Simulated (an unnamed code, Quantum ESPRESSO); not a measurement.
# MnV in the B2 ordering: electron–phonon coupling with Quantum ESPRESSO, part 3 of 7

Each step names its level of theory.

So far, highest frequency, solved or plainly interpolated (cm⁻¹): step 4 (phonons and couplings with ph.x: Fermi–Dirac smearing of …) 382. The relaxed cell has a = 2.837 Å (conventional setting).

The structure was built from a prototype and need not be the compound's stable phase.

## Step 5: Ground state with pw.x

Level of this step: DFT PBEsol, scalar-relativistic, plane waves, GBRV ultrasoft pseudopotentials (Quantum ESPRESSO).

ph.x needs a tightly converged ground state on the same k mesh; the cell is that of the step before.

pw.in

```
&CONTROL
  calculation = 'scf'
  prefix      = 'x'
  outdir      = './tmp'
  pseudo_dir  = './pseudo'
  tprnfor     = .true.
  tstress     = .true.
/
&SYSTEM
  ibrav       = 1
  celldm(1)   = 5.36026859
  nat         = 2
  ntyp        = 2
  ecutwfc     = 25.0
  ecutrho     = 200.0
  occupations = 'smearing'
  smearing    = 'fd'
  degauss     = 0.00734986
  nbnd        = 24
/
&ELECTRONS
  conv_thr    = 1.0d-11
  mixing_beta = 0.5
/
ATOMIC_SPECIES
 Mn     54.9380  Mn.upf
 V      50.9415  V.upf
ATOMIC_POSITIONS crystal
 Mn     0.000000000   0.000000000   0.000000000
 V      0.500000000   0.500000000   0.500000000
K_POINTS automatic
 8 8 8 0 0 0
```

Launch:

```console
$ OMP_NUM_THREADS=1 mpirun -n 4 pw.x -nk 4 -in pw.in > pw.x.log
```

The program printed:

```text
[banner, memory and clock lines left out]
Program PWSCF v.7.5

     G-vector sticks info

     bravais-lattice index     =            1
     lattice parameter (alat)  =       5.3603  a.u.
     unit-cell volume          =     154.0138 (a.u.)^3
     number of atoms/cell      =            2
     number of atomic types    =            2
     number of electrons       =        28.00
     number of Kohn-Sham states=           24
     kinetic-energy cutoff     =      25.0000  Ry
     charge density cutoff     =     200.0000  Ry
     scf convergence threshold =      1.0E-11
     mixing beta               =       0.5000
     number of iterations used =            8  plain     mixing
     Exchange-correlation= SLA  PW   PSX  PSC
                           (   1   4  10   8   0   0   0)

     celldm(1)=   5.360269  celldm(2)=   0.000000  celldm(3)=   0.000000
     celldm(4)=   0.000000  celldm(5)=   0.000000  celldm(6)=   0.000000

     crystal axes: (cart. coord. in units of alat)
               a(1) = (   1.000000   0.000000   0.000000 )
               a(2) = (   0.000000   1.000000   0.000000 )
               a(3) = (   0.000000   0.000000   1.000000 )

     reciprocal axes: (cart. coord. in units 2 pi/alat)
               b(1) = (  1.000000  0.000000  0.000000 )
               b(2) = (  0.000000  1.000000  0.000000 )
               b(3) = (  0.000000  0.000000  1.000000 )

     PseudoPot. # 1 for Mn read from file:
     ./pseudo/Mn.upf
     Pseudo is Ultrasoft + core correction, Zval = 15.0
     Using radial grid of  859 points,  6 beta functions with:
                l(1) =   0
                l(2) =   0
                l(3) =   1
                l(4) =   1
                l(5) =   2
                l(6) =   2
     Q(r) pseudized with  8 coefficients,  rinner =    0.950   0.950   0.950
                                                       0.950   0.950

     PseudoPot. # 2 for V  read from file:
     ./pseudo/V.upf
     Pseudo is Ultrasoft + core correction, Zval = 13.0
     Using radial grid of  853 points,  6 beta functions with:
                l(1) =   0
                l(2) =   0
                l(3) =   1
                l(4) =   1
                l(5) =   2
                l(6) =   2
     Q(r) pseudized with  8 coefficients,  rinner =    1.100   1.100   1.100
                                                       1.100   1.100

     atomic species   valence    mass     pseudopotential
     Mn               15.00    54.93800     Mn( 1.00)
     V                13.00    50.94150     V ( 1.00)

     48 Sym. Ops., with inversion, found

   Cartesian axes

     site n.     atom                  positions (alat units)
         1        Mn     tau(   1) = (   0.0000000   0.0000000   0.0000000  )
         2        V      tau(   2) = (   0.5000000   0.5000000   0.5000000  )

     number of k points=    35  Fermi-Dirac smearing, width (Ry)=  0.0073
                       cart. coord. in units 2pi/alat
        k(    1) = (   0.0000000   0.0000000   0.0000000), wk =   0.0039062
        k(    2) = (   0.0000000   0.0000000   0.1250000), wk =   0.0234375
        k(    3) = (   0.0000000   0.0000000   0.2500000), wk =   0.0234375
        k(    4) = (   0.0000000   0.0000000   0.3750000), wk =   0.0234375
        k(    5) = (   0.0000000   0.0000000  -0.5000000), wk =   0.0117188
        k(    6) = (   0.0000000   0.1250000   0.1250000), wk =   0.0468750
        k(    7) = (   0.0000000   0.1250000   0.2500000), wk =   0.0937500
        k(    8) = (   0.0000000   0.1250000   0.3750000), wk =   0.0937500
        k(    9) = (   0.0000000   0.1250000  -0.5000000), wk =   0.0468750
        k(   10) = (   0.0000000   0.2500000   0.2500000), wk =   0.0468750
        k(   11) = (   0.0000000   0.2500000   0.3750000), wk =   0.0937500
        k(   12) = (   0.0000000   0.2500000  -0.5000000), wk =   0.0468750
        k(   13) = (   0.0000000   0.3750000   0.3750000), wk =   0.0468750
        k(   14) = (   0.0000000   0.3750000  -0.5000000), wk =   0.0468750
        k(   15) = (   0.0000000  -0.5000000  -0.5000000), wk =   0.0117188
        k(   16) = (   0.1250000   0.1250000   0.1250000), wk =   0.0312500
[...]
k(   28) = (   0.2500000   0.2500000  -0.5000000), wk =   0.0468750
        k(   29) = (   0.2500000   0.3750000   0.3750000), wk =   0.0937500
        k(   30) = (   0.2500000   0.3750000  -0.5000000), wk =   0.0937500
        k(   31) = (   0.2500000  -0.5000000  -0.5000000), wk =   0.0234375
        k(   32) = (   0.3750000   0.3750000   0.3750000), wk =   0.0312500
        k(   33) = (   0.3750000   0.3750000  -0.5000000), wk =   0.0468750
        k(   34) = (   0.3750000  -0.5000000  -0.5000000), wk =   0.0234375
        k(   35) = (  -0.5000000  -0.5000000  -0.5000000), wk =   0.0039062

     Dense  grid:     7249 G-vectors     FFT dimensions: (  25,  25,  25)

     Smooth grid:     2553 G-vectors     FFT dimensions: (  18,  18,  18)

     Check: negative core charge=   -0.000061

     Initial potential from superposition of free atoms

     starting charge      27.4988, renormalised to      28.0000
     Starting wfcs are   23 randomized atomic wfcs +    1 random wfcs

     Self-consistent Calculation

     iteration #  1     ecut=    25.00 Ry     beta= 0.50
     Davidson diagonalization with overlap
     ethr =  1.00E-02,  avg # of iterations =  3.3

     total energy              =    -355.10410878 Ry
     estimated scf accuracy    <       1.66298972 Ry

     iteration #  2     ecut=    25.00 Ry     beta= 0.50
     Davidson diagonalization with overlap
     ethr =  5.94E-03,  avg # of iterations =  2.1

     total energy              =    -354.44854639 Ry
     estimated scf accuracy    <      15.54241332 Ry

     iteration #  3     ecut=    25.00 Ry     beta= 0.50
     Davidson diagonalization with overlap
     ethr =  5.94E-03,  avg # of iterations =  2.0

     total energy              =    -355.57439696 Ry
     estimated scf accuracy    <       3.03778086 Ry

     iteration #  4     ecut=    25.00 Ry     beta= 0.50
     Davidson diagonalization with overlap
     ethr =  5.94E-03,  avg # of iterations =  1.0

     total energy              =    -355.87879152 Ry
     estimated scf accuracy    <       0.50104289 Ry

     iteration #  5     ecut=    25.00 Ry     beta= 0.50
     Davidson diagonalization with overlap
     ethr =  1.79E-03,  avg # of iterations =  1.0

     total energy              =    -355.82416908 Ry
     estimated scf accuracy    <       0.35702208 Ry

     iteration #  6     ecut=    25.00 Ry     beta= 0.50
[...]
iteration #  8     ecut=    25.00 Ry     beta= 0.50
     Davidson diagonalization with overlap
     ethr =  4.20E-07,  avg # of iterations =  1.5

     total energy              =    -355.85223633 Ry
     estimated scf accuracy    <       0.00001356 Ry

     iteration #  9     ecut=    25.00 Ry     beta= 0.50
     Davidson diagonalization with overlap
     ethr =  4.84E-08,  avg # of iterations =  1.3

     total energy              =    -355.85223711 Ry
     estimated scf accuracy    <       0.00000071 Ry

     iteration # 10     ecut=    25.00 Ry     beta= 0.50
     Davidson diagonalization with overlap
     ethr =  2.55E-09,  avg # of iterations =  1.1

     total energy              =    -355.85223718 Ry
     estimated scf accuracy    <       0.00000132 Ry

     iteration # 11     ecut=    25.00 Ry     beta= 0.50
     Davidson diagonalization with overlap
     ethr =  2.55E-09,  avg # of iterations =  1.0

     total energy              =    -355.85223725 Ry
     estimated scf accuracy    <          7.2E-10 Ry

     iteration # 12     ecut=    25.00 Ry     beta= 0.50
     Davidson diagonalization with overlap
     ethr =  2.56E-12,  avg # of iterations =  2.1

     total energy              =    -355.85223725 Ry
     estimated scf accuracy    <          7.9E-10 Ry

     iteration # 13     ecut=    25.00 Ry     beta= 0.50
     Davidson diagonalization with overlap
     ethr =  2.56E-12,  avg # of iterations =  1.0

     total energy              =    -355.85223725 Ry
     estimated scf accuracy    <          3.5E-10 Ry

     iteration # 14     ecut=    25.00 Ry     beta= 0.50
     Davidson diagonalization with overlap
     ethr =  1.25E-12,  avg # of iterations =  1.0

     total energy              =    -355.85223725 Ry
     estimated scf accuracy    <          2.1E-10 Ry

     iteration # 15     ecut=    25.00 Ry     beta= 0.50
     Davidson diagonalization with overlap
     ethr =  7.33E-13,  avg # of iterations =  1.0

     End of self-consistent calculation

          k = 0.0000 0.0000 0.0000 (   341 PWs)   bands (ev):

   -59.5937 -44.6546 -28.2536 -28.2536 -28.2536 -18.3983 -18.3983 -18.3983
    11.7253  15.2073  15.2073  18.6096  18.6096  18.6096  20.7420  20.7420
    22.4913  22.4913  22.4913  30.3529  30.3529  30.3529  37.0457  37.0457

          k = 0.0000 0.0000 0.1250 (   325 PWs)   bands (ev):

   -59.5798 -44.6455 -28.1949 -28.1852 -28.1852 -18.4133 -18.3685 -18.3685
    12.0792  15.3911  15.4068  18.6835  18.6835  18.7580  20.6713  20.9753
    22.0659  22.0659  22.3619  28.9045  31.1295  31.1295  37.0149  37.8574

          k = 0.0000 0.0000 0.2500 (   329 PWs)   bands (ev):

   -59.5804 -44.6384 -28.2523 -28.2072 -28.2072 -18.5356 -18.3763 -18.3763
    13.0487  15.8855  15.9446  18.6367  18.6367  19.0588  19.9629  21.0585
    21.0585  21.1075  21.9863  26.2852  33.0834  33.0834  36.8693  38.5751

          k = 0.0000 0.0000 0.3750 (   328 PWs)   bands (ev):

   -59.5776 -44.6301 -28.3361 -28.1821 -28.1821 -18.6605 -18.3661 -18.3661
    14.4075  16.1755  16.6931  18.7162  18.7162  18.9867  19.4886  20.1630
    20.1630  21.3296  21.5641  24.0075  35.6321  35.6321  36.7420  38.8099

          k = 0.0000 0.0000-0.5000 (   320 PWs)   bands (ev):

   -59.5703 -44.6239 -28.3578 -28.1287 -28.1287 -18.7073 -18.3449 -18.3449
    15.6473  15.7062  17.5214  18.1598  18.8346  18.8346  19.7647  19.7647
    19.8463  21.2895  21.4003  23.1677  36.7122  38.3131  38.3224  38.3224

          k = 0.0000 0.1250 0.1250 (   326 PWs)   bands (ev):

   -59.5798 -44.6424 -28.2136 -28.2130 -28.1730 -18.4121 -18.4109 -18.3785
[...]
k = 0.0000 0.1250 0.2500 (   324 PWs)   bands (ev):

[...]
k = 0.0000 0.1250 0.3750 (   328 PWs)   bands (ev):

[...]
k = 0.0000 0.1250-0.5000 (   322 PWs)   bands (ev):

[...]
k = 0.0000 0.2500 0.2500 (   332 PWs)   bands (ev):

[...]
k = 0.0000 0.2500 0.3750 (   323 PWs)   bands (ev):

[...]
k = 0.0000 0.2500-0.5000 (   324 PWs)   bands (ev):

[...]
k = 0.0000 0.3750 0.3750 (   330 PWs)   bands (ev):

[...]
k = 0.0000 0.3750-0.5000 (   332 PWs)   bands (ev):

[...]
k = 0.0000-0.5000-0.5000 (   316 PWs)   bands (ev):

[...]
k = 0.1250 0.1250 0.1250 (   323 PWs)   bands (ev):

[...]
k = 0.1250 0.1250 0.2500 (   321 PWs)   bands (ev):

[...]
k = 0.1250 0.1250 0.3750 (   326 PWs)   bands (ev):

[...]
k = 0.1250 0.1250-0.5000 (   330 PWs)   bands (ev):

[...]
k = 0.1250 0.2500 0.2500 (   327 PWs)   bands (ev):

[...]
k = 0.1250 0.2500 0.3750 (   324 PWs)   bands (ev):

[...]
k = 0.1250 0.2500-0.5000 (   330 PWs)   bands (ev):

[...]
k = 0.1250 0.3750 0.3750 (   329 PWs)   bands (ev):

[...]
k = 0.1250 0.3750-0.5000 (   330 PWs)   bands (ev):

[...]
k = 0.1250-0.5000-0.5000 (   324 PWs)   bands (ev):

[...]
k = 0.2500 0.2500 0.2500 (   326 PWs)   bands (ev):

[...]
k = 0.2500 0.2500 0.3750 (   321 PWs)   bands (ev):

[...]
k = 0.2500 0.2500-0.5000 (   324 PWs)   bands (ev):

[...]
k = 0.2500 0.3750 0.3750 (   320 PWs)   bands (ev):

[...]
k = 0.2500 0.3750-0.5000 (   318 PWs)   bands (ev):

[...]
k = 0.2500-0.5000-0.5000 (   320 PWs)   bands (ev):

[...]
k = 0.3750 0.3750 0.3750 (   317 PWs)   bands (ev):

[...]
k = 0.3750 0.3750-0.5000 (   322 PWs)   bands (ev):

[...]
16.6683  16.7738  17.2208  17.2895  17.7474  17.8501  20.4637  20.4987
    21.7815  22.0458  26.9948  27.0085  30.6554  30.9501  31.2042  32.3503

          k = 0.3750-0.5000-0.5000 (   324 PWs)   bands (ev):

   -59.5591 -44.5666 -28.3159 -28.2936 -28.2936 -18.6211 -18.6211 -18.5964
    16.8856  17.0113  17.0113  17.0457  17.8741  17.8741  20.3846  20.5097
    21.9647  22.1379  27.8815  27.8815  29.8210  29.9104  32.3987  32.4098

          k =-0.5000-0.5000-0.5000 (   304 PWs)   bands (ev):

   -59.5439 -44.5558 -28.2189 -28.2189 -28.2189 -18.5957 -18.5957 -18.5957
    17.3520  17.3520  17.3520  17.3881  17.3881  17.3881  20.4679  20.4679
    22.2106  22.2106  29.8646  29.8646  29.8646  30.5941  30.5941  30.5941

     the Fermi energy is    19.6002 ev

!    total energy              =    -355.85223725 Ry
     estimated scf accuracy    <          1.1E-12 Ry
     smearing contrib. (-TS)   =      -0.00223672 Ry
     internal energy E=F+TS    =    -355.85000053 Ry

     The total energy is F=E-TS. E is the sum of the following terms:
     one-electron contribution =    -119.15617124 Ry
     hartree contribution      =      75.89590445 Ry
     xc contribution           =     -45.69075071 Ry
     ewald contribution        =    -266.89898303 Ry

     convergence has been achieved in  15 iterations

     Forces acting on atoms (cartesian axes, Ry/au):

     atom    1 type  1   force =     0.00000000    0.00000000    0.00000000
     atom    2 type  2   force =     0.00000000    0.00000000    0.00000000

     Total force =     0.000000     Total SCF correction =     0.000000

     Computing stress (Cartesian axis) and pressure

          total   stress  (Ry/bohr**3)                   (kbar)     P=    -1586.33
  -0.01078364   0.00000000   0.00000000        -1586.33        0.00        0.00
   0.00000000  -0.01078364   0.00000000            0.00    -1586.33        0.00
   0.00000000   0.00000000  -0.01078364            0.00        0.00    -1586.33

     XML data file, charge density, pseudopotentials, collected wavefunctions
```

Numbers from this step:

| Property | Result |
| --- | --- |
| pressure | -158.6 GPa |

With these potentials, mesh and smearing the cell is at -159 GPa; at this low cutoff most of that is Pulay stress.

(Continued in part 4 of 7.)

[Logs are printed without paths, hosts, clocks, repeated set-up lines and the standing remarks that a program may print on its own settings, such as how far it seeks lower states.]

[Hosts, paths, dates, database ids (printed as entryN), source tags and the programs' standing remarks are cut or masked in the printed files.]
